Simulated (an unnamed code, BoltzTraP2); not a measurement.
**Band extrema and thermoelectric coefficients of KLuSe2 (invented, CuAu-ordered zincblende type)**

Wanted: the gap, valleys, effective masses and constant-relaxation-time transport of KLuSe2 (invented, CuAu-ordered zincblende type).

Program: the unnamed code. Level of theory: DFT PBEsol, scalar-relativistic, plane waves, PAW. Results are calculated unless marked as measured.

### Step 1. Set-up

Symmetry: P-4m2, No. 115, tetragonal system. The conventional cell has a = 5.062 Å, b = 5.062 Å, c = 7.159 Å, α = 90.00°, β = 90.00°, γ = 90.00°. Nearest to K lie 4 Se at 3.10 Å. Lu has 4 Se at 3.10 Å nearest. Se has 2 K at 3.10 Å and 2 Lu at 3.10 Å nearest. Farther neighbours and most contacts between anions are not listed.

### Step 2. A first look on a coarse mesh

A cheap first run: it tells metal from semiconductor and sets the mesh and the occupations of what follows.

File input.yaml:

```yaml
crystal:
  lattice:
    - [5.06228, 0.0, 0.0]
    - [0.0, 5.06228, 0.0]
    - [0.0, 0.0, 7.15914]
  atoms:
    - { symbol: K, position: [0.0, 0.0, 0.0] }
    - { symbol: Lu, position: [0.5, 0.5, 0.5] }
    - { symbol: Se, position: [0.0, 0.5, 0.25] }
    - { symbol: Se, position: [0.5, 0.0, 0.75] }
kpoints:
  mp_grid: { grid: [4, 4, 4] }
hamiltonian:
  xc: pbesol
scf:
  occupations: { method: gaussian, width: 0.1 }
output:
  forces: true
  stress: true
  eigenvalues: true
```

On the command line:

```
dft run input.yaml --threads 2 --pin off --max-ram 5120MiB --backend cpu --events-out ev --progress --plain --runs-dir out
```

Numbers of over 12 decimals in the logs are rounded to 6 here.

The program printed:

```text
Engine: dft, x86_64-unknown-linux-gnu
Pseudopotentials: kind: paw
Pseudopotential: K, paw, valence charge 9, recommended cutoff 420 eV (normal), K.paw
Pseudopotential: Lu, paw, valence charge 25, recommended cutoff 420 eV (normal), Lu.paw
Pseudopotential: Se, paw, valence charge 16, recommended cutoff 420 eV (normal), Se.paw
Functional definition: PBEsol
  exchange = pbesol_x
  correlation = pbesol_c
Crystal: 4 atoms, lattice volume = 183.465 Å³
Basis set: ecut = 420 eV, 3579 PW (Γ), exchange–correlation on 72×72×96 points (8 copies of the dense FFT grid, shifted against one another)
Bands: 40, of which v1, the nominal top of the filled ones, is band 33 counted from 1 (32 counted from 0)
Symmetry: 8 space group operations
Space group: P-4m2 (ITA 115), of the structure as read, at distance tolerance 5.7e-5 Å
k-points: 18 of 64 (time reversal used)
Non-local potential: K, projectors of the file, l = 0: 3, l = 1: 2, l = 2: 2
Non-local potential: Lu, projectors of the file, l = 0: 3, l = 1: 2, l = 2: 2, l = 3: 3
Non-local potential: Se, projectors of the file, l = 0: 2, l = 1: 2, l = 2: 3, l = 3: 1
PAW form: soft (Blöchl's): semilocal exchange-correlation on the pseudo side does not see the compensation charge
PAW frozen core: K, regenerated for the run's functional, and the local potential with it (the file was generated under x = pbe(κ = 0.804, μ = 0.219515), c = pbe(β = 0.066725))
PAW frozen core: Lu, regenerated for the run's functional, and the local potential with it (the file was generated under x = pbe(κ = 0.804, μ = 0.219515), c = pbe(β = 0.066725))
PAW frozen core: Se, regenerated for the run's functional, and the local potential with it (the file was generated under x = pbe(κ = 0.804, μ = 0.219515), c = pbe(β = 0.066725))
PAW one-centre angular grid: K, 110 points (default); XC on 64 Gauss nodes
PAW one-centre angular grid: Lu, 590 points (default); XC on 64 Gauss nodes
PAW one-centre angular grid: Se, 590 points (default); XC on 64 Gauss nodes
Initial density: superposition of atomic densities (neutral atoms: chi_scale 0, normalization atom), corrected by the library's trained network
Initial wavefunctions: pseudopotential atomic-orbital guess
Functional: x = pbesol(κ = 0.804, μ = 0.123457), c = pbesol(β = 0.046)
SCF iter   1: F=—  HF=-26979.488022 eV  |F-HF|=—  |Δ(HF+E_count)|=         —  Δρ=1.95e-3  dr2=8.93e-3  ethr=1.77e-3  ⟨swp⟩=7.9  Hψ=2985  notcnv=0
preconditioner: auto → Resta (q_TF=auto, 2.301 Å⁻¹)  ε∞=4.2  [insulator: Δε(μ)=1.532 eV  Ē_g=9.215 eV  σ=0.100 eV  W_gap=1.00  n_scr=36 (ndim 8)  ℏωp=16.4 eV  f_vac=0.314  D(μ)=0.00/eV (n_scr^D=0)  ε∞_Penn≈4.2]
SCF iter   2: F=—  HF=-26979.485046 eV  |F-HF|=—  |Δ(HF+E_count)|=   2.98e-3  Δρ=1.12e-3  dr2=3.28e-3  ethr=1.35e-5  ⟨swp⟩=2.4  Hψ=1540  notcnv=0  defer=3
SCF iter   3: F=—  HF=-26979.484467 eV  |F-HF|=—  |Δ(HF+E_count)|=   5.78e-4  Δρ=7.73e-4  dr2=1.58e-3  ethr=4.97e-6  ⟨swp⟩=3.0  Hψ=1402  notcnv=0
automatic band count: iteration 3 solves 39 bands in place of 40: the levels show a gap, and the empty bands left out lie too high to hold charge; the band table lists the bands solved (type scf.n_extra_bands for more)
SCF iter   4: F=—  HF=-26979.484783 eV  |F-HF|=—  |Δ(HF+E_count)|=   3.16e-4  Δρ=3.49e-4  dr2=4.33e-4  ethr=2.39e-6  ⟨swp⟩=2.0  Hψ=1015  notcnv=0
SCF iter   5: F=—  HF=-26979.485039 eV  |F-HF|=—  |Δ(HF+E_count)|=   2.56e-4  Δρ=1.09e-4  dr2=6.30e-5  ethr=6.55e-7  ⟨swp⟩=2.0  Hψ=1205  notcnv=0
SCF iter   6: F=—  HF=-26979.485100 eV  |F-HF|=—  |Δ(HF+E_count)|=   6.09e-5  Δρ=3.64e-5  dr2=5.55e-6  ethr=9.54e-8  ⟨swp⟩=2.0  Hψ=1090  notcnv=0
SCF iter   7: F=—  HF=-26979.485108 eV  |F-HF|=—  |Δ(HF+E_count)|=   8.66e-6  Δρ=1.60e-5  dr2=7.27e-7  ethr=8.40e-9  ⟨swp⟩=2.1  Hψ=1280  notcnv=0
SCF iter   8: F=—  HF=-26979.485109 eV  |F-HF|=—  |Δ(HF+E_count)|=   4.89e-7  Δρ=6.41e-6  dr2=1.47e-7  ethr=1.10e-9  ⟨swp⟩=2.3  Hψ=1359  notcnv=0
SCF iter   9: F=-26979.485109 eV  HF=-26979.485109 eV  |F-HF|=1.17e-8  |Δ(HF+E_count)|=   9.68e-8  Δρ=2.19e-6  dr2=1.08e-8  ethr=1.52e-10  ⟨swp⟩=9.0  Hψ=4042  notcnv=0
SCF 1 converged in 9 iterations: F = -26979.485109 eV  dr2 = 1.08e-8
  greatest PAW one-centre occupation: 1.000 electrons in one spin orbital (limit 2), on the Se atom at site 3 (counted from 0), in its partial waves of l = 2
SCF converged after 9 iterations
Free energy (F): -26979.485109 eV
Harris-Foulkes:  -26979.485109 eV  (|F-HF|=1.17e-8)
Internal energy: -26979.485109 eV  (E = F + TS)
E sigma→0 (E₀):  -26979.485109 eV
Fermi energy:    3.230391 eV
--- Per-component energies (eV) ---
  E_band       = -1287.444079
  E_kinetic    = 896.145820
  E_local      = -15843.654535  (includes V_loc(G=0)·N_el)
  E_nonlocal   = -589.132515
  E_hartree    = 7049.989497
  E_xc         = -550.685125
  E_vxc        = -609.428147  (∫ρ·V_xc dr)
  E_paw        = -11751.852314  (= ΣΔE_a)
  E_vpaw       = 758.647586  (= ΣTr[D̂ρ^β])
  E_aug_tail   = -0.001166  (compensation charges beyond the density's cutoff)
  E_ewald      = -6193.611725
  E_core_change = 3.316954  (= ΣΔE_core)
  E_smearing   = -0.000000  (= −TS)
  E_closure    = -0.000000  (closes the sum)
  Σ components = -26979.485109   (vs F -26979.485109, Δ=0.00e0)
--- Forces (eV/Å), atoms counted from 1 ---
  atom   1  K     -0.00000000     0.00000000     0.00000000
  atom   2  Lu    -0.00000000     0.00000000     0.00000000
  atom   3  Se    -0.00000000     0.00000000     2.06960751
  atom   4  Se     0.00000000     0.00000000    -2.06960751
  max |Σ_I F_I| component: 4.44e-16 eV/Å
--- Stress (GPa, compression-positive) ---
       -5.903257       0.000000      -0.000000
        0.000000      -5.903257       0.000000
        0.000000       0.000000      -5.100997
  P = ⅓ Tr σ = -5.6358 GPa (-56.358 kbar)
--- Band table (eV; the first three rows and the last of 18) ---
  k-point 0: bands = [... 29 lower, 1.5312, 1.8713, 2.3519, 2.3519, 3.9869, 5.3291, 5.5235, 5.6781, ... 2 higher]
  k-point 1: bands = [... 29 lower, 1.5285, 1.6650, 2.3500, 2.3500, 4.3339, 5.4318, 5.6826, 5.7055, ... 2 higher]
  k-point 2: bands = [... 29 lower, 1.5258, 1.5258, 2.3481, 2.3481, 4.6481, 5.6872, 5.7807, 5.9474, ... 2 higher]
  k-point 17: bands = [... 29 lower, 1.7952, 1.9664, 1.9664, 2.0650, 5.0116, 5.0116, 5.6071, 5.8338, ... 2 higher]
```

It took 3.2 s on 2 threads of Intel Xeon 6975P-C (Granite Rapids), shared host; peak memory 0.5 GiB.

A gap read on the k-mesh alone can miss the band edges.

Numbers from this step:

```yaml
free_energy: -26979.4851 eV
pressure: -5.636 GPa
energy_per_atom: -6744.8713 eV
volume_per_atom: 45.87 Å³
vbm_k: -0.5, -0.5, 0
cbm_k: 0, 0, 0
gap_on_the_ground_state_mesh: 1.513 eV
direct_gap_on_the_ground_state_mesh: 1.635 eV
```

Force by atom:

| atom | x (eV/Å) | y (eV/Å) | z (eV/Å) | size |
| --- | --- | --- | --- | --- |
| K1 | 0.00 | 0.00 | 0.00 | 0.00 |
| Lu2 | 0.00 | 0.00 | 0.00 | 0.00 |
| Se3 | 0.00 | 0.00 | 2.07 | 2.07 |
| Se4 | 0.00 | 0.00 | -2.07 | 2.07 |

The cell starts stretched (-5.6 GPa), and the mesh shows a gap of 1.51 eV.

### Step 3. Rough relaxation

The start is far from rest, so a rough relaxation on the coarse mesh comes first.

input.yaml, as its differences from that of step 2:

```diff
@@ -20 +20,6 @@
   eigenvalues: true
+relax:
+  adjacent_minimum: "off"
+  f_tol: 0.05
+  max_steps: 80
+  cell: { stress_tol: 0.5 }
```

The program printed:

```text
[...]
Crystal: 4 atoms, lattice volume = 183.465 Å³
Basis set: ecut = 420 eV, 3579 PW (Γ), exchange–correlation on 72×72×96 points (8 copies of the dense FFT grid, shifted against one another)
Bands: 40, of which v1, the nominal top of the filled ones, is band 33 counted from 1 (32 counted from 0)
Symmetry: 8 space group operations
[...]
k-points: 18 of 64 (time reversal used)
[...]
SCF iter   1: F=—  HF=-26979.488022 eV  |F-HF|=—  |Δ(HF+E_count)|=         —  Δρ=1.95e-3  dr2=8.93e-3  ethr=1.77e-3  ⟨swp⟩=7.9  Hψ=2985  notcnv=0
[...]
SCF iter   9: F=-26979.485109 eV  HF=-26979.485109 eV  |F-HF|=1.12e-8  |Δ(HF+E_count)|=   8.77e-8  Δρ=2.20e-6  dr2=1.07e-8  ethr=1.52e-10  ⟨swp⟩=12.4  Hψ=4485  notcnv=0
SCF 1 converged in 9 iterations: F = -26979.485109 eV  dr2 = 1.07e-8
[...]
relax step   1: F+E_penalty+E_count = -26979.48510879 eV  Δ(F+E_penalty+E_count) = +0.000e0 eV  max|allowed force component| = 2.070e0 eV/Å  Δτ_max = 0.0000 Å  P = -5.636 GPa  Ω = 183.465 Å³  (9 SCF iters, dr2 threshold 1.00e-7 eV, accepted)
Crystal: 4 atoms, lattice volume = 172.728 Å³
Basis set: ecut = 420 eV, 3379 PW (Γ), exchange–correlation on 72×72×96 points (8 copies of the dense FFT grid, shifted against one another)
[...]
iter 1 solved again at ethr=4.84e-4 eV; its pass at ethr=3.10e-3 eV (dr2=3.19e-1 eV) is discarded
[...]
SCF iter   9: F=-26980.520317 eV  HF=-26980.520317 eV  |F-HF|=2.89e-7  |Δ(HF+E_count)|=   3.13e-6  Δρ=5.40e-6  dr2=1.06e-7  ethr=6.06e-10  ⟨swp⟩=12.7  Hψ=4722  notcnv=0
SCF 2 converged in 9 iterations: F = -26980.520317 eV  dr2 = 1.06e-7
[...]
relax step   2: F+E_penalty+E_count = -26980.52031701 eV  Δ(F+E_penalty+E_count) = -1.035e0 eV  max|allowed force component| = 1.380e0 eV/Å  Δτ_max = 0.1950 Å  P = -4.866 GPa  Ω = 172.728 Å³  energy of the carried Pulay correction = +7.530e-4 eV  (9 SCF iters, dr2 threshold 4.00e-7 eV, accepted)
Crystal: 4 atoms, lattice volume = 158.035 Å³
Basis set: ecut = 420 eV, 3063 PW (Γ), exchange–correlation on 72×72×96 points (8 copies of the dense FFT grid, shifted against one another)
[...]
SCF iter   9: F=-26981.272305 eV  HF=-26981.272304 eV  |F-HF|=1.96e-7  |Δ(HF+E_count)|=   2.35e-6  Δρ=5.65e-6  dr2=9.37e-8  ethr=6.06e-10  ⟨swp⟩=12.9  Hψ=4568  notcnv=0
SCF 3 converged in 9 iterations: F = -26981.272305 eV  dr2 = 9.37e-8
relax step   3: F+E_penalty+E_count = -26981.27230460 eV  Δ(F+E_penalty+E_count) = -7.520e-1 eV  max|allowed force component| = 3.823e-1 eV/Å  Δτ_max = 0.1949 Å  P = -2.423 GPa  Ω = 158.035 Å³  energy of the carried Pulay correction = +1.861e-3 eV  (9 SCF iters, dr2 threshold 4.00e-7 eV, accepted)
[...]
relax step   4: F+E_penalty+E_count = -26981.39131123 eV  Δ(F+E_penalty+E_count) = -1.190e-1 eV  max|allowed force component| = 6.400e-1 eV/Å  Δτ_max = 0.0948 Å  P = +1.362 GPa  Ω = 144.987 Å³  energy of the carried Pulay correction = +2.928e-3 eV  (9 SCF iters, dr2 threshold 4.00e-7 eV, accepted)
[...]
relax step   5: F+E_penalty+E_count = -26981.45840175 eV  Δ(F+E_penalty+E_count) = -6.709e-2 eV  max|allowed force component| = 1.255e-1 eV/Å  Δτ_max = 0.0703 Å  P = -0.003 GPa  Ω = 147.446 Å³  energy of the carried Pulay correction = +2.720e-3 eV  (8 SCF iters, dr2 threshold 4.00e-7 eV, accepted)
[...]
relax step   6: F+E_penalty+E_count = -26981.49546900 eV  Δ(F+E_penalty+E_count) = -3.707e-2 eV  max|allowed force component| = 8.305e-2 eV/Å  Δτ_max = 0.0466 Å  P = -0.181 GPa  Ω = 146.312 Å³  energy of the carried Pulay correction = +2.815e-3 eV  (7 SCF iters, dr2 threshold 4.00e-7 eV, accepted)
[...]
relax step   7: F+E_penalty+E_count = -26981.51644693 eV  Δ(F+E_penalty+E_count) = -2.098e-2 eV  max|allowed force component| = 1.683e-1 eV/Å  Δτ_max = 0.0273 Å  P = -0.120 GPa  Ω = 144.234 Å³  energy of the carried Pulay correction = +2.992e-3 eV  (8 SCF iters, dr2 threshold 4.00e-7 eV, accepted)
[...]
relax step   8: F+E_penalty+E_count = -26981.52057192 eV  Δ(F+E_penalty+E_count) = -4.125e-3 eV  max|allowed force component| = 1.266e-2 eV/Å  Δτ_max = 0.0214 Å  P = +0.035 GPa  Ω = 144.629 Å³  energy of the carried Pulay correction = +2.958e-3 eV  (6 SCF iters, dr2 threshold 4.00e-7 eV, accepted)
Basis set: ecut = 420 eV, 2841 PW (Γ), exchange–correlation on 60×60×108 points (8 copies of the dense FFT grid, shifted against one another)
[...]
SCF iter   7: F=-26981.519096 eV  HF=-26981.519096 eV  |F-HF|=3.10e-9  |Δ(HF+E_count)|=   3.44e-7  Δρ=7.29e-7  dr2=1.70e-9  ethr=6.06e-12  ⟨swp⟩=6.0  Hψ=4343  notcnv=0
SCF 9 converged in 7 iterations: F = -26981.519096 eV  dr2 = 1.70e-9
relax step   9: F+E_penalty+E_count = -26981.51909599 eV  Δ(F+E_penalty+E_count) = +1.476e-3 eV  max|allowed force component| = 1.180e-2 eV/Å  Δτ_max = 0.0000 Å  P = +0.030 GPa  Ω = 144.629 Å³  stress off target by 5.74e-2 GPa  SCF on the basis re-selected at this cell (its energy is not comparable with the rows above)  (7 SCF iters)
basis re-selected at this cell: Δ(F+E_penalty+E_count) = +1.476e-3 eV, ΔP = -0.005 GPa vs the last step (what re-selecting the basis moved, of the pressure what is left beyond the Pulay correction that the steps carried, after the strain that the cell walked since its last selection, with what the two solves' SCF thresholds leave and, on support functions, any second-order correction that the steps lacked; it is no measure of the basis error at this ecutwfc). The dense FFT grid was sized anew with the basis: this SCF ran on 30×30×54 points, the steps before it on 36×36×48, so part of this shift can come from that change (see relax.cell in the input reference). [rest of the remark cut]
SCF converged after 7 iterations
Free energy (F): -26981.519096 eV
[...]
Internal energy: -26981.519096 eV  (E = F + TS)
E sigma→0 (E₀):  -26981.519096 eV
Fermi energy:    5.664536 eV
[...]
--- Forces (eV/Å), atoms counted from 1 ---
  atom   1  K      0.00000000    -0.00000000     0.00000000
  atom   2  Lu     0.00000000    -0.00000000     0.00000000
  atom   3  Se    -0.00000000     0.00000000     0.01180359
  atom   4  Se    -0.00000000     0.00000000    -0.01180359
  max |Σ_I F_I| component: 1.24e-16 eV/Å
--- Stress (GPa, compression-positive) ---
        0.016544      -0.000000       0.000000
       -0.000000       0.016544       0.000000
        0.000000       0.000000       0.057392
  P = ⅓ Tr σ = 0.0302 GPa (0.302 kbar)
--- Band table (eV; the first three rows and the last of 18) ---
  k-point 0: bands = [... 29 lower, 3.2393, 3.2393, 4.4351, 4.4351, 6.8907, 7.9504, 8.0411, 8.8710, ... 3 higher]
  k-point 1: bands = [... 29 lower, 3.2453, 3.2453, 4.4229, 4.4229, 7.1340, 8.0245, 8.1991, 8.8732, ... 3 higher]
  k-point 2: bands = [... 29 lower, 3.2515, 3.2515, 4.4106, 4.4106, 7.3993, 8.0161, 8.6850, 8.8754, ... 3 higher]
  k-point 17: bands = [... 29 lower, 3.1029, 3.7681, 3.7681, 3.8220, 7.2168, 7.2168, 8.6254, 8.8273, ... 3 higher]
--- Relaxed structure (8 steps of the walk, 8 accepted, 1 SCFs on fresh bases) ---
  F+E_penalty+E_count = -26981.51909599 eV   max|allowed force component| = 1.180e-2 eV/Å   (the final SCF, on the basis selected at the relaxed cell)
  cell:  # Å, volume = 144.6292 Å³
    - [4.346452, 0, 0]
    - [0, 4.346452, 0.0]
    - [0, 0.0, 7.655722]
  atoms:
    - { symbol: K, position: [0, 0, 1.9384713537959104e-18] }
    - { symbol: Lu, position: [0.5, 0.5, 0.500000] }
    - { symbol: Se, position: [0, 0.5, 0.300528] }
    - { symbol: Se, position: [0.5, 0, 0.699472] }
```

Run time: 34 s. Hardware: 2 threads; peak memory 0.54 GiB; 67 s of CPU time.

Step by step:

| step | energy less that of the first step (eV) | largest force component (eV/Å) | pressure (GPa) | volume (Å³) |
| --- | --- | --- | --- | --- |
| 1 | 0.0000 | 2.0696 | -5.64 | 183.46 |
| 2 | -1.0352 | 1.3796 | -4.87 | 172.73 |
| 3 | -1.7872 | 0.3823 | -2.42 | 158.03 |
| 4 | -1.9062 | 0.6400 | 1.36 | 144.99 |
| 5 | -1.9733 | 0.1255 | 0.00 | 147.45 |
| 6 | -2.0104 | 0.0831 | -0.18 | 146.31 |
| 7 | -2.0313 | 0.1683 | -0.12 | 144.23 |
| 8 | -2.0355 | 0.0127 | 0.03 | 144.63 |
| 9* | -2.0340 | 0.0118 | 0.03 | 144.63 |

Relaxation steps marked * repeat the geometry before them on a plane-wave basis chosen anew for their cell, so energy and pressure can jump there.

The run keeps the 8 symmetry operations that it works with, so distortions that break them were not tested.

| cell as run | before | after | change |
| --- | --- | --- | --- |
| a (Å) | 5.062 | 4.346 | -14.1 % |
| b (Å) | 5.062 | 4.346 | -14.1 % |
| c (Å) | 7.159 | 7.656 | +6.9 % |
| volume (Å³/atom) | 45.87 | 36.16 | -21.2 % |

The atoms that moved most (Å, as changes of fractional coordinates times the final cell):

| atom | dx | dy | dz | length |
| --- | --- | --- | --- | --- |
| Se4 | 0.000 | 0.000 | -0.387 | 0.387 |
| Se3 | 0.000 | 0.000 | 0.387 | 0.387 |

Final coordinates:

```xyz
4
Lattice="4.3465 0.0000 0.0000 0.0000 4.3465 0.0000 0.0000 0.0000 7.6557" Properties=species:S:1:pos:R:3 pbc="T T T"
K     0.0000    0.0000    0.0000
Lu    2.1732    2.1732    3.8279
Se    0.0000    2.1732    2.3008
Se    2.1732    0.0000    5.3550
```

This step gave:

```yaml
free_energy: -26981.5191 eV
pressure: 0.03016 GPa
energy_per_atom: -6745.3798 eV
volume_per_atom: 36.16 Å³
vbm_k: 0, 0, 0
gap_on_the_ground_state_mesh: 2.456 eV
direct_gap_on_the_ground_state_mesh: 2.456 eV
```

The relaxation ends with a largest force component of 0.012 eV/Å and a pressure of 0.03 GPa.

### Step 4. Relaxing the structure

Band edges move by tens of meV for each per cent of volume, so cell and ions are relaxed before anything is read from the bands.

File input.yaml:

```yaml
crystal:
  lattice:
    - [4.3464520055, 0.0, 0.0]
    - [0.0, 4.3464520055, 0.0]
    - [0.0, 0.0, 7.6557219579]
  atoms:
    - { symbol: K, position: [0.0, 0.0, 0.0] }
    - { symbol: Lu, position: [0.5, 0.5, 0.5] }
    - { symbol: Se, position: [0.0, 0.5, 0.3005282502] }
    - { symbol: Se, position: [0.5, 0.0, 0.6994717498] }
kpoints:
  mp_grid: { grid: [6, 6, 4] }
hamiltonian:
  xc: pbesol
scf:
  occupations: { method: gaussian, width: 0.02 }
output:
  forces: true
  stress: true
  eigenvalues: true
relax:
  adjacent_minimum: "off"
  f_tol: 0.005
  max_steps: 80
  cell: { stress_tol: 0.05 }
```

The program printed:

```text
[...]
Crystal: 4 atoms, lattice volume = 144.629 Å³
Basis set: ecut = 420 eV, 2841 PW (Γ), exchange–correlation on 60×60×108 points (8 copies of the dense FFT grid, shifted against one another)
Bands: 40, of which v1, the nominal top of the filled ones, is band 33 counted from 1 (32 counted from 0)
Symmetry: 8 space group operations
[...]
k-points: 30 of 144 (time reversal used)
[...]
--- Relaxed structure (2 steps of the walk, 2 accepted, 1 SCFs on fresh bases) ---
[...]
cell:  # Å, volume = 144.7144 Å³
    - [4.345492, 0.0, 0]
    - [0.0, 4.345492, 0.0]
    - [0, 0.0, 7.663614]
  atoms:
    - { symbol: K, position: [0, 0.0, 0] }
    - { symbol: Lu, position: [0.5, 0.5, 0.5] }
    - { symbol: Se, position: [0, 0.5, 0.300816] }
    - { symbol: Se, position: [0.5, 0.0, 0.699184] }
[key lines of the parts left out:]
SCF converged after 6 iterations
Free energy (F): -26981.522499 eV
Fermi energy:    5.658003 eV
P = ⅓ Tr σ = 0.0237 GPa (0.237 kbar)
```

The job ended after 15 s (2 threads; peak memory 0.55 GiB; 30 s of CPU time).

Step by step:

| step | energy less that of the first step (eV) | largest force component (eV/Å) | pressure (GPa) | volume (Å³) |
| --- | --- | --- | --- | --- |
| 1 | 0.0000 | 0.0120 | 0.02 | 144.63 |
| 2 | -0.0001 | 0.0018 | 0.02 | 144.71 |
| 3* | -0.0001 | 0.0018 | 0.02 | 144.71 |

Relaxation steps marked * repeat the geometry before them on a plane-wave basis chosen anew for their cell, so energy and pressure can jump there.

The run keeps the 8 symmetry operations that it works with, so distortions that break them were not tested.

| conventional cell, symmetrised | before | after | change |
| --- | --- | --- | --- |
| a (Å) | 4.346 | 4.345 | -0.0 % |
| b (Å) | 4.346 | 4.345 | -0.0 % |
| c (Å) | 7.656 | 7.664 | +0.1 % |
| volume (Å³/atom) | 36.16 | 36.18 | +0.1 % |

This step gave:

```yaml
free_energy: -26981.5225 eV
pressure: 0.02370 GPa
energy_per_atom: -6745.3806 eV
volume_per_atom: 36.18 Å³
gap_on_the_ground_state_mesh: 2.453 eV
direct_gap_on_the_ground_state_mesh: 2.453 eV
```

The cell grew by 0.1 % in volume.

(Continued in part 2 of 3.)

[Launcher and loader lines and one remark on files are left out of these logs.]

[Logs are printed without paths, hosts, clocks, repeated set-up lines and the standing remarks that a program may print on its own settings, such as how far it seeks lower states.]

[Hosts, paths, dates, database ids (printed as entryN), source tags and the programs' standing remarks are cut or masked in the printed files.]
